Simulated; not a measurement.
# ZrN/AlN/Zr: conductance against the thickness of the layer, part 6 of 6

How fast does the current through ZrN/AlN/Zr fall with each added layer? The lower electrode is ZrN rock salt(111), the upper one Zr hcp(0001); the barrier is AlN wurtzite(0001) (whole bilayers). In the first transport cell, after relaxation, the nearest pair of electrode and barrier is Zr–N at 2.17 Å, along the normal, at the lower face and Zr–N at 2.87 Å, along the normal, at the upper one. All share a net of side 3.253 Å, which strains the lower electrode by +0.0 %, the upper one by +0.7 % and the barrier by +3.9 %, against typed lattice constants near PBE's. The first steps treat the bulk electrodes alone.

PBE DFT, plane waves, PAW files (the session's first sound run).

So far, transmission at the Fermi level (a spin, zone mean): step 5 (T(E) of the junction) 0.00126; step 6 (conductance, atomic planes in the barrier 4, gap between the electrodes 7.45 Å) 0.0390; step 7 (conductance, 34 atoms) 0.00173; step 8 (conductance on a fine mesh, atomic planes in the barrier 12, gap between the …) 1.1e-4.

### 12. The same cell, other settings, 34 atoms

This step: PBE DFT, plane waves, PAW files; ballistic transmission by layer matching between semi-infinite leads; changed: scf.mixing.algorithm = "anderson", scf.mixing.beta = 0.05.

System of this step: ZrN/AlN/Zr. The cell holds 34 atoms: 19 Zr, 11 N and 4 Al. Cell: a = 3.253 Å, b = 3.253 Å, c = 70.438 Å, α = 90.0°, β = 90.0°, γ = 120.0°. Regions: left electrode, 15 atoms (8 Zr and 7 N); barrier, 8 atoms (4 N and 4 Al); right electrode, 11 atoms (11 Zr). Vacuum lies along c.

This run repeats an earlier one, its twin (the spectrum run, 8 atomic planes between the electrodes), with two settings changed (scf.mixing.algorithm, scf.mixing.beta; files written aside). It is meant to test whether the numerical route changes the result or only the time. Where the input is shown as a difference, that is against the step before, not the twin.

The input, input.yaml:

```yaml
crystal:
  lattice:
    - [3.253, 0.0, 0.0]
    - [-1.6265, 2.8171806385, 0.0]
    - [0.0, 0.0, 70.4379615103]
  atoms:
    - { symbol: Zr, position: [0.33333333, 0.66666667, 0.0993782309] }
    - { symbol: "N", position: [0.66666667, 0.33333333, 0.1181893095] }
    - { symbol: Zr, position: [0.0, 0.0, 0.1370003881] }
    - { symbol: "N", position: [0.33333333, 0.66666667, 0.1558114667] }
    - { symbol: Zr, position: [0.66666667, 0.33333333, 0.1746225453] }
    - { symbol: "N", position: [0.0, 0.0, 0.1934336238] }
    - { symbol: Zr, position: [0.33333333, 0.66666667, 0.2122447024] }
    - { symbol: "N", position: [0.66666667, 0.33333333, 0.231055781] }
    - { symbol: Zr, position: [0.0, 0.0, 0.2498668596] }
    - { symbol: "N", position: [0.33333333, 0.66666667, 0.2686779382] }
    - { symbol: Zr, position: [0.66666667, 0.33333333, 0.2874890168] }
    - { symbol: "N", position: [0.0, 0.0, 0.3063000954] }
    - { symbol: Zr, position: [0.33333333, 0.66666667, 0.325111174] }
    - { symbol: "N", position: [0.66666667, 0.33333333, 0.3439222526] }
    - { symbol: Zr, position: [0.0, 0.0, 0.359973405] }
    - { symbol: "N", position: [0.0, 0.0, 0.3908119665] }
    - { symbol: Al, position: [0.33333333, 0.66666667, 0.3976220523] }
    - { symbol: "N", position: [0.33333333, 0.66666667, 0.4249123086] }
    - { symbol: Al, position: [0.0, 0.0, 0.4322753586] }
    - { symbol: "N", position: [0.0, 0.0, 0.4596077151] }
    - { symbol: Al, position: [0.33333333, 0.66666667, 0.4670467985] }
    - { symbol: "N", position: [0.33333333, 0.66666667, 0.4943457397] }
    - { symbol: Al, position: [0.0, 0.0, 0.5020439526] }
    - { symbol: Zr, position: [0.33333333, 0.66666667, 0.535155873] }
    - { symbol: Zr, position: [0.0, 0.0, 0.5716445021] }
    - { symbol: Zr, position: [0.33333333, 0.66666667, 0.6081975318] }
    - { symbol: Zr, position: [0.0, 0.0, 0.6447505614] }
    - { symbol: Zr, position: [0.33333333, 0.66666667, 0.6813035911] }
    - { symbol: Zr, position: [0.0, 0.0, 0.7178566208] }
    - { symbol: Zr, position: [0.33333333, 0.66666667, 0.7544096505] }
    - { symbol: Zr, position: [0.0, 0.0, 0.7909626801] }
    - { symbol: Zr, position: [0.33333333, 0.66666667, 0.8275157098] }
    - { symbol: Zr, position: [0.0, 0.0, 0.8640687395] }
    - { symbol: Zr, position: [0.33333333, 0.66666667, 0.9006217691] }
kpoints:
  mp_grid: { grid: [12, 12, 1] }
scf:
  occupations: { method: fermi_dirac, width: 0.1 }
  max_iter: 150
  mixing: { algorithm: anderson, beta: 0.05 }
hamiltonian:
  xc: pbe
output:
  transmission:
    kmesh: [12, 12]
    e_range: [-4, 2]
    de: 0.1
    leads: [[6, 8], [28, 30]]
  dos: { projected: true, e_range: [-6, 5], de: 0.05 }
  write_potential: true
  write_density: true
  volumetric_format: npy
```

Command:

```bash
> dft run input.yaml --threads 4 --pin off --max-ram 12288MiB --backend cpu --events-out ev --progress --plain --runs-dir out
```

Numbers of over 12 decimals in the logs are rounded to 6 here.

The log of the run:

```text
[...]
Crystal: 34 atoms, lattice volume = 645.514 Å³
Basis set: ecut = 420 eV, 12859 PW (Γ)
Bands: 182, of which v1, the nominal top of the filled ones, is band 148 counted from 1 (147 counted from 0)
Symmetry: 6 space group operations
[...]
k-points: 19 of 144 (time reversal used)
[...]
SCF iter   1: F=—  HF=-85900.300925 eV  |F-HF|=—  |Δ(HF+E_count)|=         —  Δρ=1.38e-2  dr2=6.88e2  ethr=1.77e-3  ⟨swp⟩=7.7  Hψ=15040  notcnv=0
[...]
SCF iter  24: F=-85899.212584 eV  HF=-85899.212584 eV  |F-HF|=5.59e-8  |Δ(HF+E_count)|=   5.17e-9  Δρ=1.58e-6  dr2=7.22e-8  ethr=3.39e-11  ⟨swp⟩=2.0  Hψ=4937  notcnv=0
SCF 1 converged in 24 iterations: F = -85899.212584 eV  dr2 = 7.22e-8
[...]
transmission: 116 of 1159 steps passed
transmission: 232 of 1159 steps passed
[...]
transmission: 1159 of 1159 steps passed
[...]
SCF converged after 24 iterations
Stability not checked: this state was not tested for a lower state beside it, because the mixer in use, unlike msr1, does not test its closes by its own steps (another_mixer; see scf.mixing.algorithm and scf.lower_state_search)
Free energy (F): -85899.212584 eV
[...]
Internal energy: -85898.523693 eV  (E = F + TS)
E sigma→0 (E₀):  -85898.868139 eV
Entropy (-TS):   -0.688891 eV (-20.262 meV/atom)
Fermi energy:    11.206203 eV
[...]
--- Band table (eV; the first three rows and the last of 19) ---
  k-point 0: bands = [... 144 lower, 11.5582, 11.5742, 11.5742, 11.7140, 11.8065, 11.8519, 11.9021, 11.9021, ... 30 higher]
  k-point 1: bands = [... 144 lower, 11.4033, 11.4677, 11.6472, 11.6638, 11.6791, 11.7234, 11.7246, 11.7361, ... 30 higher]
  k-point 2: bands = [... 144 lower, 11.1657, 11.1946, 11.3570, 11.3719, 11.4371, 11.5262, 11.5681, 11.5952, ... 30 higher]
  k-point 18: bands = [... 144 lower, 10.9779, 11.1651, 11.1923, 11.2129, 11.2367, 11.2971, 11.3153, 11.3372, ... 30 higher]
--- Transmission ---
  basis      : 85 plane waves across, 61 finite elements along
  points     : 19, standing for a mesh of 12 x 12
[...]
channels       : 1.375000e0 a spin
[...]
slowest decay  : 0.3120 /Å at (0.3333, 0.3333)
[...]
channels       : 7.777778e-1 a spin
[...]
slowest decay  : 0.0703 /Å at (0.1667, 0.1667)
  junction   : crystal 0 to crystal 1, 17.45 to 46.00 Å
    transmission   : 1.256498e-3 a spin
[...]
```

The job ended after 3.2 min (4 threads of Intel Xeon Platinum 8375C at 2.90GHz (Ice Lake), shared host; peak memory 3.9 GiB; 12 min of CPU time).

Numbers from this step:

- free energy: -85899.2126 eV
- Fermi energy: 11.21 eV
- transmission at the Fermi level (a spin, zone mean): 0.001256
- channels of the lower lead: 1.375
- channels of the upper lead: 0.7778

One spin. The transmission, zone mean by energy, zero at the Fermi level:

| energy (eV) | transmission, zone mean |
| --- | --- |
| -4.00 | 0.0485 |
| -3.80 | 0.0391 |
| -3.70 | 0.0470 |
| -3.50 | 0.0226 |
| -3.40 | 0.0276 |
| -3.20 | 0.00701 |
| -3.00 | 0.00264 |
| -2.90 | 0.00785 |
| -2.70 | 5.7e-4 |
| -2.50 | 8.0e-4 |
| -2.40 | 0.00191 |
| -2.20 | 0.00128 |
| -2.10 | 0.00186 |
| -1.90 | 4.1e-4 |
| -1.70 | 1.0e-4 |
| -1.60 | 1.7e-4 |
| -1.40 | 0.00140 |
| -1.20 | 8.1e-4 |
| -1.10 | 4.7e-4 |
| -0.90 | 3.2e-4 |
| -0.80 | 2.8e-4 |
| -0.60 | 3.8e-4 |
| -0.40 | 2.5e-4 |
| -0.30 | 1.1e-4 |
| -0.10 | 7.7e-4 |
| 0.00 | 0.00126 |
| 0.10 | 0.00399 |
| 0.20 | 0.00329 |
| 0.40 | 0.00294 |
| 0.50 | 0.00157 |
| 0.70 | 0.00228 |
| 0.90 | 0.00221 |
| 1.00 | 0.00236 |
| 1.20 | 0.00240 |
| 1.40 | 9.9e-4 |
| 1.50 | 2.8e-4 |
| 1.70 | 6.9e-4 |
| 1.80 | 5.5e-4 |
| 2.00 | 0.00534 |

One spin. The open channels, zone mean by energy, zero at the Fermi level:

| energy (eV) | lower lead | upper lead |
| --- | --- | --- |
| -4.00 | 1.40 | 0.257 |
| -3.80 | 1.02 | 0.257 |
| -3.60 | 0.979 | 0.299 |
| -3.40 | 0.625 | 0.382 |
| -3.20 | 0.208 | 0.424 |
| -3.00 | 0.167 | 0.424 |
| -2.80 | 0.125 | 0.875 |
| -2.60 | 0.104 | 0.792 |
| -2.30 | 0.271 | 0.833 |
| -2.10 | 0.396 | 0.708 |
| -1.90 | 0.396 | 0.785 |
| -1.70 | 0.438 | 0.576 |
| -1.50 | 0.646 | 0.743 |
| -1.30 | 0.729 | 0.868 |
| -1.10 | 0.729 | 1.05 |
| -0.90 | 0.812 | 1.52 |
| -0.70 | 0.938 | 1.69 |
| -0.50 | 1.10 | 1.06 |
| -0.30 | 1.21 | 0.354 |
| -0.10 | 1.33 | 0.625 |
| 0.00 | 1.38 | 0.778 |
| 0.10 | 1.38 | 0.993 |
| 0.30 | 1.46 | 1.25 |
| 0.60 | 1.71 | 1.28 |
| 0.80 | 1.71 | 1.40 |
| 1.00 | 1.79 | 1.36 |
| 1.20 | 1.71 | 1.43 |
| 1.40 | 2 | 1.43 |
| 1.60 | 1.81 | 1.10 |
| 1.80 | 1.76 | 1.09 |
| 2.00 | 2.06 | 1.03 |

Transmission over k1 and k2. At 0.0000 eV from the Fermi level.

Ten even steps from '_' (0.00 × 1e-2) to '@' (2.09 × 1e-2):
```
________________________
________________________
________________________
________________________
__________@@@@__________
__________@@__@@________
____________@@@@________
________________________
________________________
________________________
________________________
________________________
```
Columns: k1 (b1) from -0.5 to 0.417; rows upwards: k2 (b2) from -0.5 to 0.417.

Open channels of the lower lead over k1 and k2. At 0.0000 eV from the Fermi level.

Ten even steps from '_' (0.00) to '@' (3.00):
```
------****--------------
--------**----------__--
****----****----****----
--******--**--******----
------****@@@@****------
----------@@@@@@--------
--------****@@@@****----
------******--**--******
**----****----****----**
----__----------**------
----------------****----
------**----------**----
```
Columns: k1 (b1) from -0.5 to 0.417; rows upwards: k2 (b2) from -0.5 to 0.417.

Open channels of the upper lead over k1 and k2. At 0.0000 eV from the Fermi level.

Ten even steps from '_' (0.00) to '@' (2.00):
```
________________@@@@@@@@
@@______________@@@@@@@@
@@________________@@@@@@
@@______@@@@@@______@@@@
________@@@@@@@@________
________@@@@__@@@@______
__________@@@@@@@@______
@@@@@@______@@@@@@______
@@@@@@@@________________
@@@@@@@@@@______________
__@@@@@@@@______________
____@@@@@@______@@@@@@__
```
Columns: k1 (b1) from -0.5 to 0.417; rows upwards: k2 (b2) from -0.5 to 0.417.

Projected DOS an atom over height of the atomic layer and energy from the Fermi level. Layers: Zr N Zr N Zr N Zr N Zr N Zr N Zr N Zr N Al N Al N Al N Al Zr Zr Zr Zr Zr Zr Zr Zr Zr Zr Zr; projections on atoms miss part of the total, and the computed bands can run out at the top of the range; a column is the mean of 3 neighbouring layers, the last of those left over.

Ten even steps from '_' (0.00 states/eV) to '@' (2.45 states/eV), each cell a mean:
```
--..::..::____..========
::..::..::____..**##**++
::........____::########
::........____::****++##
::......::____..++****@@
--....__::____..--::--%%
::__......____::++++==**
::__..__..____::**++****
..______..____::++++==++
..______..____::--====--
______________::++++++==
______________..++++++==
__________......======::
__________++::..::--::..
__________==--::......__
__::..::__--::::________
..::::--..::::::________
------==::--::::________
++##**%%==::....________
++**++++++......________
--==--==++::....________
........::..____________
```
Columns: height of the atomic layer (Å) from 8.33 to 63.4 (not evenly spaced); rows upwards: energy from the Fermi level (eV) from -6 to 1.85.

The transmission at the Fermi level, both spins, is 0.00251 against 0.00251 in the twin: no change within 1 %, at 1.3 times the CPU time.

### 13. The same cell, other settings, 30 atoms

This step: PBE DFT, plane waves, PAW files; ballistic transmission by layer matching between semi-infinite leads; changed: output.transmission.kpoints = null, output.transmission.kmesh = [1, 1].

System of this step: ZrN/AlN/Zr. The cell holds 30 atoms: 19 Zr, 9 N and 2 Al. Cell: a = 3.253 Å, b = 3.253 Å, c = 65.547 Å, α = 90.0°, β = 90.0°, γ = 120.0°. Regions: left electrode, 15 atoms (8 Zr and 7 N); barrier, 4 atoms (2 N and 2 Al); right electrode, 11 atoms (11 Zr). Vacuum lies along c.

This run repeats an earlier one, its twin (the conductance run, 4 atomic planes between the electrodes), with one setting changed (output.transmission.kmesh; files written aside). The setting was drawn as a possible misstep, on purpose. Where the input is shown as a difference, that is against the step before, not the twin.

The input, input.yaml:

```yaml
crystal:
  lattice:
    - [3.253, 0.0, 0.0]
    - [-1.6265, 2.8171806385, 0.0]
    - [0.0, 0.0, 65.5472121676]
  atoms:
    - { symbol: Zr, position: [0.33333333, 0.66666667, 0.1067932528] }
    - { symbol: "N", position: [0.66666667, 0.33333333, 0.127007904] }
    - { symbol: Zr, position: [0.0, 0.0, 0.1472225552] }
    - { symbol: "N", position: [0.33333333, 0.66666667, 0.1674372064] }
    - { symbol: Zr, position: [0.66666667, 0.33333333, 0.1876518576] }
    - { symbol: "N", position: [0.0, 0.0, 0.2078665087] }
    - { symbol: Zr, position: [0.33333333, 0.66666667, 0.2280811599] }
    - { symbol: "N", position: [0.66666667, 0.33333333, 0.2482958111] }
    - { symbol: Zr, position: [0.0, 0.0, 0.2685104623] }
    - { symbol: "N", position: [0.33333333, 0.66666667, 0.2887251135] }
    - { symbol: Zr, position: [0.66666667, 0.33333333, 0.3089397647] }
    - { symbol: "N", position: [0.0, 0.0, 0.3291544159] }
    - { symbol: Zr, position: [0.33333333, 0.66666667, 0.3493690671] }
    - { symbol: "N", position: [0.66666667, 0.33333333, 0.3695837183] }
    - { symbol: Zr, position: [0.0, 0.0, 0.3868325137] }
    - { symbol: "N", position: [0.0, 0.0, 0.4199720682] }
    - { symbol: Al, position: [0.33333333, 0.66666667, 0.4272902827] }
    - { symbol: "N", position: [0.33333333, 0.66666667, 0.4566167782] }
    - { symbol: Al, position: [0.0, 0.0, 0.4648893867] }
    - { symbol: Zr, position: [0.33333333, 0.66666667, 0.5004719248] }
    - { symbol: Zr, position: [0.0, 0.0, 0.5396831219] }
    - { symbol: Zr, position: [0.33333333, 0.66666667, 0.5789635247] }
    - { symbol: Zr, position: [0.0, 0.0, 0.6182439275] }
    - { symbol: Zr, position: [0.33333333, 0.66666667, 0.6575243303] }
    - { symbol: Zr, position: [0.0, 0.0, 0.6968047331] }
    - { symbol: Zr, position: [0.33333333, 0.66666667, 0.7360851359] }
    - { symbol: Zr, position: [0.0, 0.0, 0.7753655388] }
    - { symbol: Zr, position: [0.33333333, 0.66666667, 0.8146459416] }
    - { symbol: Zr, position: [0.0, 0.0, 0.8539263444] }
    - { symbol: Zr, position: [0.33333333, 0.66666667, 0.8932067472] }
kpoints:
  mp_grid: { grid: [12, 12, 1] }
scf:
  occupations: { method: fermi_dirac, width: 0.1 }
  max_iter: 150
hamiltonian:
  xc: pbe
output:
  transmission:
    kmesh: [1, 1]
    e_range: [-0.26, 0.27]
    de: 0.0375
    leads: [[6, 8], [24, 26]]
```

The log of the run:

```text
Engine: dft, x86_64-unknown-linux-gnu
Pseudopotentials: kind: paw
Pseudopotential: Zr, paw, valence charge 12, recommended cutoff 420 eV (normal), Zr.paw
Pseudopotential: N, paw, valence charge 5, recommended cutoff 420 eV (normal), N.paw
Pseudopotential: Al, paw, valence charge 3, recommended cutoff 420 eV (normal), Al.paw
Functional definition: PBE
  parameter kappa = 0.804
  parameter beta = 0.066725
  exchange = pbe_x(kappa = kappa, mu = beta*pi^2/3)
  correlation = pbe_c(beta = beta)
Crystal: 30 atoms, lattice volume = 600.694 Å³
Basis set: ecut = 420 eV, 11991 PW (Γ)
Bands: 170, of which v1, the nominal top of the filled ones, is band 140 counted from 1 (139 counted from 0)
Symmetry: 6 space group operations
Space group: P3m1 (ITA 156), of the structure as read, at distance tolerance 8.4e-5 Å
k-points: 19 of 144 (time reversal used)
Non-local potential: Zr, projectors of the file, l = 0: 3, l = 1: 2, l = 2: 2, l = 3: 2
Non-local potential: N, projectors of the file, l = 0: 2, l = 1: 2, l = 2: 1
Non-local potential: Al, projectors of the file, l = 0: 2, l = 1: 2, l = 2: 1
PAW form: soft (Blöchl's): semilocal exchange-correlation on the pseudo side does not see the compensation charge
PAW one-centre angular grid: Zr, 590 points (default); XC on 64 Gauss nodes
PAW one-centre angular grid: N, 110 points (default); XC on 64 Gauss nodes
PAW one-centre angular grid: Al, 110 points (default); XC on 64 Gauss nodes
Initial density: superposition of atomic densities (neutral atoms: chi_scale 0, normalization atom), corrected by the library's trained network
Initial wavefunctions: pseudopotential atomic-orbital guess
Functional: x = pbe(κ = 0.804, μ = 0.219515), c = pbe(β = 0.066725)
SCF iter   1: F=—  HF=-84051.702562 eV  |F-HF|=—  |Δ(HF+E_count)|=         —  Δρ=1.27e-2  dr2=4.24e2  ethr=1.77e-3  ⟨swp⟩=7.9  Hψ=13953  notcnv=0
preconditioner: auto → LDOS  [metal: Δε(μ)=0.015 eV  Ē_g=6.365 eV  σ=0.100 eV  W_gap=0.04  n_scr=164 (ndim 8)  ℏωp=17.1 eV  f_vac=0.156  D(μ)=19.31/eV (n_scr^D=164)  β→1.0]
SCF iter   2: F=—  HF=-84050.951348 eV  |F-HF|=—  |Δ(HF+E_count)|=   7.51e-1  Δρ=4.98e-3  dr2=1.31e1  ethr=1.77e-3  ⟨swp⟩=3.5  Hψ=4337  notcnv=0  defer=1
SCF iter   3: F=—  HF=-84050.887245 eV  |F-HF|=—  |Δ(HF+E_count)|=   6.41e-2  Δρ=1.00e-3  dr2=1.23e-1  ethr=1.77e-3  ⟨swp⟩=1.7  Hψ=3498  notcnv=0
SCF iter   4: F=—  HF=-84050.886989 eV  |F-HF|=—  |Δ(HF+E_count)|=   2.57e-4  Δρ=2.24e-4  dr2=3.15e-3  ethr=4.42e-5  ⟨swp⟩=1.8  Hψ=3891  notcnv=0
SCF iter   5: F=—  HF=-84050.886988 eV  |F-HF|=—  |Δ(HF+E_count)|=   8.86e-7  Δρ=8.10e-5  dr2=5.93e-4  ethr=1.13e-6  ⟨swp⟩=2.7  Hψ=4683  notcnv=0
SCF iter   6: F=—  HF=-84050.887010 eV  |F-HF|=—  |Δ(HF+E_count)|=   2.25e-5  Δρ=2.72e-5  dr2=2.86e-5  ethr=2.13e-7  ⟨swp⟩=1.8  Hψ=3617  notcnv=0
SCF iter   7: F=—  HF=-84050.886477 eV  |F-HF|=—  |Δ(HF+E_count)|=   5.33e-4  Δρ=8.96e-6  dr2=2.18e-6  ethr=1.03e-8  ⟨swp⟩=3.0  Hψ=4560  notcnv=0
SCF iter   8: F=—  HF=-84050.886478 eV  |F-HF|=—  |Δ(HF+E_count)|=   3.07e-7  Δρ=4.42e-6  dr2=5.05e-7  ethr=7.82e-10  ⟨swp⟩=2.3  Hψ=4563  notcnv=0
SCF iter   9: F=-84050.886478 eV  HF=-84050.886478 eV  |F-HF|=2.95e-8  |Δ(HF+E_count)|=   1.17e-8  Δρ=1.88e-6  dr2=4.41e-8  ethr=3.58e-11  ⟨swp⟩=11.4  Hψ=10405  notcnv=0
SCF 1 converged in 9 iterations: F = -84050.886478 eV  dr2 = 4.41e-8
[...]
transmission: 13 of 49 steps passed
transmission: 15 of 49 steps passed
[...]
transmission: 49 of 49 steps passed
Second SCF, for the conductance: iteration 1, dr2 1.153e0 eV
Second SCF, for the conductance: iteration 2, dr2 2.230e-2 eV
Second SCF, for the conductance: iteration 3, dr2 5.368e-4 eV
Second SCF, for the conductance: iteration 4, dr2 4.034e-5 eV
Second SCF, for the conductance: iteration 5, dr2 3.214e-6 eV
Second SCF, for the conductance: iteration 6, dr2 4.095e-7 eV
Second SCF, for the conductance: iteration 7, dr2 1.490e-7 eV
Second SCF, for the conductance: iteration 8, dr2 1.872e-8 eV
```

It took 10 min on 4 threads; peak memory 11 GiB.

The run was cut off at the time limit after its SCF cycle had converged; no result of it is taken.

The fault put into the input: one point across the current (output.transmission.kmesh = [1, 1]).

### 14. Results

| Item | Value |
| --- | --- |
| 1/G at 7.45 Å gap | 0.0279 Ω um² |
| 1/G at 22.1 Å gap | 48.0 Ω um² |
| decay constant β | 0.51 Å⁻¹ |

**Reading.** A fit of ln G against d gives β = 0.51 Å⁻¹, and step by step the slopes are 0.54, 0.49 and 0.50 Å⁻¹. They agree within a fifth, so G falls as one exponential, by a factor of ten every 4.5 Å. At the Fermi level the layers of the barrier in the wide-window run (8 planes) hold from 0.0083 to 0.18 states an eV and atom. A semilocal functional narrows gaps, which tends to make the decay too slow. The program's largest error estimate on these conductances is 119 %, from the mesh across the current, in the run that gave 2.1e10 S/m², so that value may be off by a large factor, and what is derived from it shares the doubt. In 4 of these 4 runs a lead's potential steps by more than 25 meV, which the program flags as too much. No spin-orbit coupling, phonons, disorder or image charges enter; the interfaces are ordered, one cell wide and lattice-matched by strain. Semilocal gaps are too small, which can bring a band edge of the barrier nearer to the Fermi level than it is.

[Logs are printed without paths, hosts, clocks, repeated set-up lines and the standing remarks that a program may print on its own settings, such as how far it seeks lower states.]

[Hosts, paths, dates, database ids (printed as entryN), source tags and the programs' standing remarks are cut or masked in the printed files.]
